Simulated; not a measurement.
# A thicker film of RbCl (110) from two thinner ones

In a field along its normal an insulating film takes a dipole p. Written as a length, p/(ε₀AE), it should grow by 1 − 1/ε for each ångström added.

Set-up. Plane waves with PAW datasets (the program's set soft_2), PBE; rocksalt films relaxed at a bulk in-plane lattice constant near the measured one, then held in weak fields of both signs with a dipole correction (A is the cell's area, E the outer field).

| run | distance between the outer atoms (Å) | p/(ε₀AE) (Å) |
| --- | --- | --- |
| 5 units | 9.450 | 7.090 |
| 8 units | 16.657 | 11.171 |
| 12 units | 26.271 | ? |

**Question.** What value belongs in the row marked “?”, and how far can the other rows tell?

Two rows fix a line: slope = (11.171 − 7.090) / (16.657 − 9.450) = 0.5663, intercept 1.7383. That slope means ε = 1/(1 − 0.5663) = 2.31. At 26.271 it gives 0.5663 × 26.271 + 1.7383 = 16.616 Å, beyond the rows fitted. Rounding of the rows alone allows about ±0.003 Å there; two rows can't show whether the line holds.

The run itself gives 16.615 Å: a miss of −0.001 Å, or 0.0 % of the value. The length is met to within 1 %, though ε is more sensitive than the length: the two thickest films give ε = 2.31.

Caveats: This is the electronic response alone. A unit is one step of the cut along the normal (a plane, a pair of planes or a cell), and the layers relax along it, away from their bulk spacing where the functional's lattice constant differs from the one held.

Wall times in the study that this comes from, which may hold more runs than are used here (RbCl), all on 4 threads of Arm Neoverse V1, shared host:

| run | level | atoms | k-mesh | cutoff | runs | wall time |
| --- | --- | --- | --- | --- | --- | --- |
| relaxation of atoms | PBE | 10 | 6×4×1 | 420 eV | 3 | 42 to 44 s each |
| SCF | PBE | 10 | 6×4×1 | 420 eV | 3 | 16 to 19 s each |
| relaxation of atoms | PBE | 16 | 6×4×1 | 420 eV | 1 | 1.9 min |
| SCF | PBE | 16 | 6×4×1 | 420 eV | 3 | 39 to 45 s each |
| relaxation of atoms | PBE | 24 | 6×4×1 | 420 eV | 3 | 3 to 4.5 min each |
| SCF and DOS | PBE | 24 | 6×4×1 | 420 eV | 1 | 89 s |
| SCF | PBE | 24 | 6×4×1 | 420 eV | 2 | 98 s each |
| SCF and bands | PBE | 2 | 8×8×8 | 420 eV | 1 | 0.94 s |
| align-bands (post-processing) | PBE | 24 | – | – | 2 | 0.07 to 0.09 s each |
| SCF | HSE06 | 2 | 6×6×6 | 420 eV | 1 | 8.5 s |
